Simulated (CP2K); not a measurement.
## NEXAFS of nitrogen trifluoride from linear-response TDDFT

Aim: the absorption lines of gas-phase nitrogen trifluoride (F K and N K edges), atom by atom, and how they depend on functional, basis and the core-level correction.

Method: linear-response TDDFT with core-valence separation, all-electron GAPW, in CP2K 2026.2.

### Step 1. The starting structure

Bond lengths: F1–N2 1.379 Å, N2–F3 1.379 Å, N2–F4 1.379 Å. Angles: F1–N2–F3 110.4°, F1–N2–F4 110.4°, F3–N2–F4 110.4°.

### Step 2. Relaxing the start structure

The start structure is a rough guess, built from the bonding pattern.

File run.inp:

```
&GLOBAL
  PROJECT mol
  RUN_TYPE GEO_OPT
  PRINT_LEVEL LOW
  PREFERRED_DIAG_LIBRARY SCALAPACK
&END GLOBAL
&MOTION
  &GEO_OPT
    OPTIMIZER BFGS
    MAX_ITER 60
    MAX_FORCE 6.0E-4
    MAX_DR 6.0E-3
    RMS_DR 3.0E-3
  &END GEO_OPT
&END MOTION
&FORCE_EVAL
  &DFT
    BASIS_SET_FILE_NAME BASIS_MOLOPT_UZH
    POTENTIAL_FILE_NAME POTENTIAL_UZH
    CHARGE 0
    &MGRID
      CUTOFF 320
      REL_CUTOFF 40
    &END MGRID
    &SCF
      EPS_SCF 1.0E-6
      MAX_SCF 60
    &END SCF
    &XC
      &XC_FUNCTIONAL PBE
      &END XC_FUNCTIONAL
    &END XC
  &END DFT
  &SUBSYS
    &CELL
      ABC 10 10 10
      PERIODIC XYZ
    &END CELL
    &TOPOLOGY
      &CENTER_COORDINATES
      &END CENTER_COORDINATES
    &END TOPOLOGY
    &COORD
      F     1.275900   -0.286200   -0.108600
      N    -0.000300   -0.000400    0.328600
      F    -0.389800    1.248200   -0.108500
      F    -0.885800   -0.961600   -0.111500
    &END COORD
    &KIND F
      BASIS_SET TZV2P-MOLOPT-PBE-GTH-q7
      POTENTIAL GTH-PBE-q7
    &END KIND
    &KIND N
      BASIS_SET TZV2P-MOLOPT-PBE-GTH-q5
      POTENTIAL GTH-PBE-q5
    &END KIND
  &END SUBSYS
&END FORCE_EVAL
```

The run is started by

```bash
> OMP_NUM_THREADS=2 cp2k.psmp -i run.inp -o run.out
```

Numbers of over 12 decimals in the logs are rounded to 6 here.

Output:

```text
 [... set-up and first SCF ...]
    13 DIIS/Diag.  0.15E-05    0.3     0.00000095       -82.4860629073 -1.63E-11
  *** SCF run converged in    13 steps ***
  Electronic density on regular grids:        -26.0000034773       -0.0000034773
  Core density on regular grids:               25.9999999995       -0.0000000005
  Total charge density on r-space grids:       -0.0000034777
  Total charge density g-space grids:          -0.0000034777
  Overlap energy of the core charge distribution:               9.89e-12
[...]
Total charge density on r-space grids:       -0.0000085494
  Total charge density g-space grids:          -0.0000085494
  Overlap energy of the core charge distribution:               2.64e-12
  Self energy of the core charge distribution:               -217.907349
  Core Hamiltonian energy:                                     60.879319
  Hartree energy:                                              90.783596
  Exchange-correlation energy:                                -16.263780
  Total energy:                                               -82.508214
 ENERGY| Total FORCE_EVAL ( QS ) energy [hartree]            -82.508214
```

It took 67 s on 2 threads of Arm Neoverse V1, shared host; peak memory 0.59 GiB.

The optimisation converged. Bond lengths (Å): F1–N2 1.418, N2–F3 1.410, N2–F4 1.408.

### Step 3. F K edge, PBEh(45%), aug-cc-pVTZ

One atom of each bonding pattern is excited: F1 (bonded to N), counted 3 times.

File run.inp:

```
&GLOBAL
  PROJECT mol
  RUN_TYPE ENERGY
  PRINT_LEVEL LOW
  PREFERRED_DIAG_LIBRARY SCALAPACK
&END GLOBAL
&FORCE_EVAL
  &DFT
    BASIS_SET_FILE_NAME EMSL_BASIS_SETS
    POTENTIAL_FILE_NAME POTENTIAL
    AUTO_BASIS RI_XAS MEDIUM
    CHARGE 0
    &MGRID
      CUTOFF 300
      REL_CUTOFF 50
      NGRIDS 5
    &END MGRID
    &QS
      METHOD GAPW
    &END QS
    &POISSON
      PERIODIC NONE
      PSOLVER WAVELET
    &END POISSON
    &SCF
      SCF_GUESS ATOMIC
      EPS_SCF 1.0E-07
      MAX_SCF 60
    &END SCF
    &XC
      &XC_FUNCTIONAL
        &HYB_GGA_XC_PBEH
          _BETA 0.45
        &END HYB_GGA_XC_PBEH
      &END XC_FUNCTIONAL
      &HF
        FRACTION 0.45
        &MEMORY
          MAX_MEMORY 3000
        &END MEMORY
      &END HF
    &END XC
    &XAS_TDP
      &DONOR_STATES
        DEFINE_EXCITED BY_INDEX
        ATOM_LIST 1
        STATE_TYPES 1s
        N_SEARCH 4
        LOCALIZE
      &END DONOR_STATES
      TAMM_DANCOFF T
      N_EXCITED 30
      GRID F 150 200
      &KERNEL
        RI_REGION 3
        &XC_FUNCTIONAL
          &HYB_GGA_XC_PBEH
            _BETA 0.45
          &END HYB_GGA_XC_PBEH
        &END XC_FUNCTIONAL
        &EXACT_EXCHANGE
          FRACTION 0.45
        &END EXACT_EXCHANGE
      &END KERNEL
    &END XAS_TDP
    &LOCALIZE
    &END LOCALIZE
  &END DFT
  &SUBSYS
    &CELL
      ABC 11 11 11
      PERIODIC NONE
    &END CELL
    &TOPOLOGY
      &CENTER_COORDINATES
      &END CENTER_COORDINATES
    &END TOPOLOGY
    &COORD
      F     1.236206   -0.266690   -0.214932
      N     0.021492   -0.006248    0.469178
      F    -0.398795    1.200628   -0.125676
      F    -0.858903   -0.927690   -0.128569
    &END COORD
    &KIND F
      BASIS_SET aug-cc-pVTZ
      POTENTIAL ALL
    &END KIND
    &KIND N
      BASIS_SET aug-cc-pVTZ
      POTENTIAL ALL
    &END KIND
  &END SUBSYS
&END FORCE_EVAL
```

Output:

```text
[banner, memory and clock lines left out]
 [... set-up lines ...]
 [... banner ...]
 TOTAL NUMBERS AND MAXIMUM NUMBERS
  Total number of            - Atomic kinds:                                   2
                             - Atoms:                                          4
                             - Shell sets:                                    52
                             - Shells:                                        56
                             - Primitive Cartesian functions:                 88
                             - Cartesian basis functions:                    220
                             - Spherical basis functions:                    184
  Maximum angular momentum of the orbital basis functions:                     3
 SCF PARAMETERS         Density guess:                                    ATOMIC
                        max_scf:                                              60
                        max_scf_history:                                       0
                        max_diis:                                              4
                        eps_scf:                                        1.00E-07
                        eps_scf_history:                                0.00E+00
                        eps_diis:                                       1.00E-01
                        eps_eigval:                                     1.00E-05
                        level_shift [a.u.]:                             0.000000
                        Mixing method:                           DIRECT_P_MIXING
                        No outer SCF
 Extrapolation method: initial_guess
 Number of electrons:                                                         34
 Number of occupied orbitals:                                                 17
 Number of molecular orbitals:                                                17
 Number of orbital functions:                                                184
 Number of independent orbital functions:                                    184
 SCF WAVEFUNCTION OPTIMIZATION
  Step     Update method      Time    Convergence         Total energy    Change
     1 P_Mix/Diag. 0.40E+00   12.4     0.26579446      -354.1689852607 -3.54E+02
     2 P_Mix/Diag. 0.40E+00    1.8     0.15523616      -353.9730062371  1.96E-01
     3 P_Mix/Diag. 0.40E+00    1.8     0.09691129      -353.9022024033  7.08E-02
     4 DIIS/Diag.  0.15E-01    1.8     0.05813240      -353.8777814261  2.44E-02
     5 DIIS/Diag.  0.42E-01    1.7     0.03022423      -353.8669230262  1.09E-02
     6 P_Mix/Diag. 0.40E+00    1.7     0.06889564      -353.8491366571  1.78E-02
     7 DIIS/Diag.  0.31E-01    1.7     0.01482446      -353.8566083980 -7.47E-03
     8 DIIS/Diag.  0.15E-01    1.7     0.00974682      -353.8682430156 -1.16E-02
     9 DIIS/Diag.  0.12E-01    1.7     0.00993935      -353.8689325486 -6.90E-04
    10 DIIS/Diag.  0.87E-02    1.7     0.00126591      -353.8692535207 -3.21E-04
    11 DIIS/Diag.  0.47E-02    1.7     0.00329503      -353.8692812338 -2.77E-05
    12 DIIS/Diag.  0.60E-03    1.7     0.00039358      -353.8693183333 -3.71E-05
    13 DIIS/Diag.  0.37E-03    1.7     0.00020341      -353.8693186442 -3.11E-07
    14 DIIS/Diag.  0.97E-04    1.7     0.00003961      -353.8693187456 -1.01E-07
    15 DIIS/Diag.  0.14E-04    1.7     0.00001466      -353.8693187527 -7.10E-09
    16 DIIS/Diag.  0.51E-05    1.7     0.00000101      -353.8693187531 -4.71E-10
    17 DIIS/Diag.  0.41E-05    1.8     0.00000044      -353.8693187531 -1.11E-11
    18 DIIS/Diag.  0.13E-05    1.7     0.00000022      -353.8693187531 -7.22E-12
    19 DIIS/Diag.  0.50E-06    1.7     0.00000017      -353.8693187531 -9.66E-13
    20 DIIS/Diag.  0.47E-07    1.7     0.00000003      -353.8693187531 -3.41E-13
  *** SCF run converged in    20 steps ***
  Electronic density on regular grids:        -25.5883851762        8.4116148238
  Core density on regular grids:               34.0000000000        0.0000000000
  Hard and soft densities (Lebedev):          -70.5816409894      -62.1700264177
  Total Rho_soft + Rho1_hard - Rho1_soft      -33.9999997480
  Total charge density (r-space):               0.0000002520
  Total Rho_soft + Rho0_soft (g-space):         0.0000000276
  Overlap energy of the core charge distribution:               1.316e-11
  Self energy of the core charge distribution:               -361.489746
  Core Hamiltonian energy:                                    -22.270341
  Hartree energy:                                              53.880954
  Exchange-correlation energy:                                 -9.104629
  Hartree-Fock Exchange energy:                               -16.413040
  GAPW| Exc from hard and soft atomic rho1:                   -12.173653
  GAPW| local Eh = 1 center integrals:                         13.701136
  Total energy:                                              -353.869319
  !===========================================================================!
  !                              XAS TDP                                      !
  !    Starting TDDFPT driven X-rays absorption spectroscopy calculations     !
  !===========================================================================!
  # Create and initialize the XAS_TDP environment
 LOCALIZE| The spread relative to a set of orbitals is computed
 LOCALIZE| Orbitals to be localized: Those with index between          1 and        4
 LOCALIZE| Spread defined by the Berry phase operator
 LOCALIZE| Optimal unitary transformation generated by Jacobi algorithm
  XAS_TDP| Reference calculation: Restricted Closed-Shell Kohn-Sham
  XAS_TDP| Tamm-Dancoff Approximation (TDA): On
  XAS_TDP| Transition Dipole Representation: VELOCITY
  XAS_TDP| EPS_PGF_XAS: 1.0E-05 (= EPS_PGF_ORB)
  XAS_TDP| EPS_FILTER: 1.0E-10
  XAS_TDP| Radial Grid(s) Info: Kind,  na,  nr
                                   F, 150, 200
  XAS_TDP| RI Region's Radius:  3.00 Ang
  XAS_TDP| XC Kernel Functional(s) used for the kernel:
 [... set-up lines ...]
  XAS_TDP| Exact Exchange Kernel: Yes
  EXACT_EXCHANGE| Scale: 0.450
  EXACT_EXCHANGE| Potential : Coulomb
  EXACT_EXCHANGE| EPS_SCREENING: 1.0E-08
  XAS_TDP| Overlap matrix occupation:  1.00
  # Localizing core orbitals for better identification
    Spread Functional     sum_in -w_i ln(|z_in|^2)    sum_in w_i(1-|z_in|^2)
                          sum_in w_i(1-|z_in|^2)/n
    Initial Spread (Berry) :                 0.1989336487        0.1987740338
                                             0.0496935085
    Localization by iterative Jacobi rotation
    Localization  for spin   1 converged in      2 iterations
    Spread Functional     sum_in -w_i ln(|z_in|^2)    sum_in w_i(1-|z_in|^2)
                          sum_in w_i(1-|z_in|^2)/n
    Total Spread (Berry) :                   0.1962644066        0.1961083030
                                             0.0490270757
  # Diagonalize localized MOs wrt the KS matrix in the subspace of each excited
    atom for better donor state identification.
  # Assign the relevant subset of the    4  lowest energy MOs to excited atoms
                    Associated    Associated        Distance to   MO spread (Ang^2)
  Spin  MO index    atom index     atom kind    MO center (Ang)   -w_i ln(|z_ij|^2)
     1         3             1             F          8.682E-05           1.172E-02
  # Integrating the xc kernel on the atomic grids ...
      Excited atom, natoms in RI_REGION:
                 1                    4
  # Computing the RI 3-center Coulomb integrals ...
  # Computing the RI 3-center Exchange integrals for batch    1(/   1) of 1 atoms of kind: F
  # Start of calculations for donor state of type 1s for atom   1 of kind F
    The following localized MO(s) have been associated with the donor state(s)
    based on the overlap with the components of a minimal STO basis:
                                             Spin   MO index     overlap(sum)
                                                1          3          0.99930
    The next best overlap for spin 1 is 0.00000 for MO with index    1
    Mulliken population analysis retricted to the associated MO(s) yields:
                                                  Spin  MO index     charge
                                                     1         3      1.000
    Calculations done:
    First singlet XAS excitation energy (eV):                679.796077
  !===========================================================================!
  !     End of TDDFPT driven X-rays absorption spectroscopy calculations      !
  !===========================================================================!
 ENERGY| Total FORCE_EVAL ( QS ) energy [hartree]           -353.869319
```

Wall time 53 s (2 threads); peak memory 1.9 GiB; 94 s of CPU time.

184 basis functions. The leading line of an atom is its first one with 35 % of the strongest within 2.5 eV of its lowest line over the strength cut. The first lines with a strength over 0.0015, states within 0.01 eV together:

```tsv
atom	energy (eV)	states	strength, one atom
F1 (bonded to N), 3 alike	679.80	1	0.0566
	684.22	1	0.0068
	684.59	1	0.0048
	686.33	1	0.0021
	687.71	1	0.0017
	687.77	1	0.0017
	687.84	1	0.0015
```

On this uncorrected scale the thresholds (GW2X ionisation energy less its shift, from the run below) lie at F1 687.7 eV; lines above them are discretised continuum.

Broadened with Gaussians of full width 0.5 eV, alike atoms added (oscillator strength per eV; rows of zeros left out):

```tsv
E (eV)	sum
679.25	0.012
679.50	0.121
679.75	0.312
680.00	0.201
680.25	0.032
680.50	0.001
683.75	0.004
684.00	0.024
684.25	0.045
684.50	0.040
684.75	0.022
685.00	0.004
686.00	0.004
686.25	0.011
686.50	0.009
686.75	0.002
687.25	0.002
687.50	0.013
687.75	0.027
688.00	0.016
688.25	0.002
689.00	0.001
689.25	0.009
689.50	0.034
689.75	0.060
690.00	0.037
690.25	0.008
690.50	0.002
690.75	0.001
691.75	0.001
692.00	0.003
692.25	0.008
692.50	0.009
692.75	0.008
693.00	0.007
693.25	0.016
693.50	0.014
```

### Step 4. GW2X correction, F K edge

Changed: GW2X switched on. The orbitals of the earlier run with this functional and basis are copied in, so most of the SCF is skipped.

Edit run.inp of step 3 so:

```diff
@@ -25,3 +25,3 @@
     &SCF
-      SCF_GUESS ATOMIC
+      SCF_GUESS RESTART
       EPS_SCF 1.0E-07
@@ -64,2 +64,4 @@
       &END KERNEL
+      &GW2X
+      &END GW2X
     &END XAS_TDP
```

Output:

```text
 [... SCF ...]
 Total energy:                                              -353.869319
 [...]
  # Start of calculations for donor state of type 1s for atom   1 of kind F
    The following localized MO(s) have been associated with the donor state(s)
    based on the overlap with the components of a minimal STO basis:
                                             Spin   MO index     overlap(sum)
                                                1          3          0.99930
    The next best overlap for spin 1 is 0.00000 for MO with index    1
    Mulliken population analysis retricted to the associated MO(s) yields:
                                                  Spin  MO index     charge
                                                     1         3      1.000
    - GW2X correction for donor MO with spin  1 and MO index    3:
                             iteration                convergence (eV)
                                     1                       20.586248
                                     2                        5.601840
                                     3                        0.139483
                                     4                        0.000071
      Final GW2X shift for this donor MO (eV):   3.960833
    Calculations done:
    First singlet XAS excitation energy (eV):                683.756909
    Ionization potentials for XPS (GW2X):                    691.649198
  !===========================================================================!
  !     End of TDDFPT driven X-rays absorption spectroscopy calculations      !
  !===========================================================================!
 ENERGY| Total FORCE_EVAL ( QS ) energy [hartree]           -352.651419
```

The job ended after 21 s (2 threads; peak memory 2 GiB; 36 s of CPU time).

The closing ENERGY line (-352.651 Ha) differs from the SCF total energy (-353.869 Ha); it is printed after the GW2X step and isn't used here.

Against PBEh(45%) in aug-cc-pVTZ, the leading line moves by +3.96 eV, to 683.76 eV.

```tsv
atom	GW2X shift (eV)	core ionisation energy (eV)	leading line (eV)	term value (eV)
F1	3.96	691.65	683.76	7.89
```

### Step 5. N K edge, PBEh(45%), aug-cc-pVTZ

One atom of each bonding pattern is excited: N2 (bonded to 3 F).

Edit run.inp of step 4 so:

```diff
@@ -45,3 +45,3 @@
         DEFINE_EXCITED BY_INDEX
-        ATOM_LIST 1
+        ATOM_LIST 2
         STATE_TYPES 1s
@@ -52,3 +52,3 @@
       N_EXCITED 30
-      GRID F 150 200
+      GRID N 150 200
       &KERNEL
@@ -64,4 +64,2 @@
       &END KERNEL
-      &GW2X
-      &END GW2X
     &END XAS_TDP
```

Output:

```text
 [... SCF ...]
 Total energy:                                              -353.869319
 [...]
  # Start of calculations for donor state of type 1s for atom   2 of kind N
    The following localized MO(s) have been associated with the donor state(s)
    based on the overlap with the components of a minimal STO basis:
                                             Spin   MO index     overlap(sum)
                                                1          4          0.99725
    The next best overlap for spin 1 is 0.00000 for MO with index    1
    Mulliken population analysis retricted to the associated MO(s) yields:
                                                  Spin  MO index     charge
                                                     1         4      0.998
    Calculations done:
    First singlet XAS excitation energy (eV):                400.773749
  !===========================================================================!
  !     End of TDDFPT driven X-rays absorption spectroscopy calculations      !
  !===========================================================================!
 ENERGY| Total FORCE_EVAL ( QS ) energy [hartree]           -353.869319
```

The job ended after 20 s (2 threads; peak memory 1.9 GiB).

184 basis functions. The leading line of an atom is its first one with 35 % of the strongest within 2.5 eV of its lowest line over the strength cut. The first lines with a strength over 0.0015, states within 0.01 eV together:

```tsv
atom	energy (eV)	states	strength, one atom
N2 (bonded to 3 F)	400.77	1	0.0991
	400.82	1	0.0991
	401.92	1	0.0611
	407.98	1	0.0023
	409.05	1	0.0019
	409.10	2	0.0044
	413.18	1	0.0028
```

On this uncorrected scale the thresholds (GW2X ionisation energy less its shift, from the run below) lie at N2 409.2 eV; lines above them are discretised continuum.

Broadened with Gaussians of full width 0.5 eV, alike atoms added (oscillator strength per eV; rows of zeros left out):

```tsv
E (eV)	sum
400.25	0.014
400.50	0.142
400.75	0.359
401.00	0.235
401.25	0.041
401.50	0.019
401.75	0.084
402.00	0.106
402.25	0.034
402.50	0.003
407.75	0.002
408.00	0.004
408.25	0.002
408.50	0.001
408.75	0.004
409.00	0.011
409.25	0.009
409.50	0.002
411.25	0.001
411.50	0.001
411.75	0.001
412.00	0.001
412.75	0.001
413.00	0.004
413.25	0.005
413.50	0.002
```

[end of part 1 of 3]

[Banner, clock and machine lines of the logs are left out without a mark of their own.]

[Logs are printed without paths, hosts, clocks, repeated set-up lines and the standing remarks that a program may print on its own settings, such as how far it seeks lower states.]

[Hosts, paths, dates, database ids (printed as entryN), source tags and the programs' standing remarks are cut or masked in the printed files.]
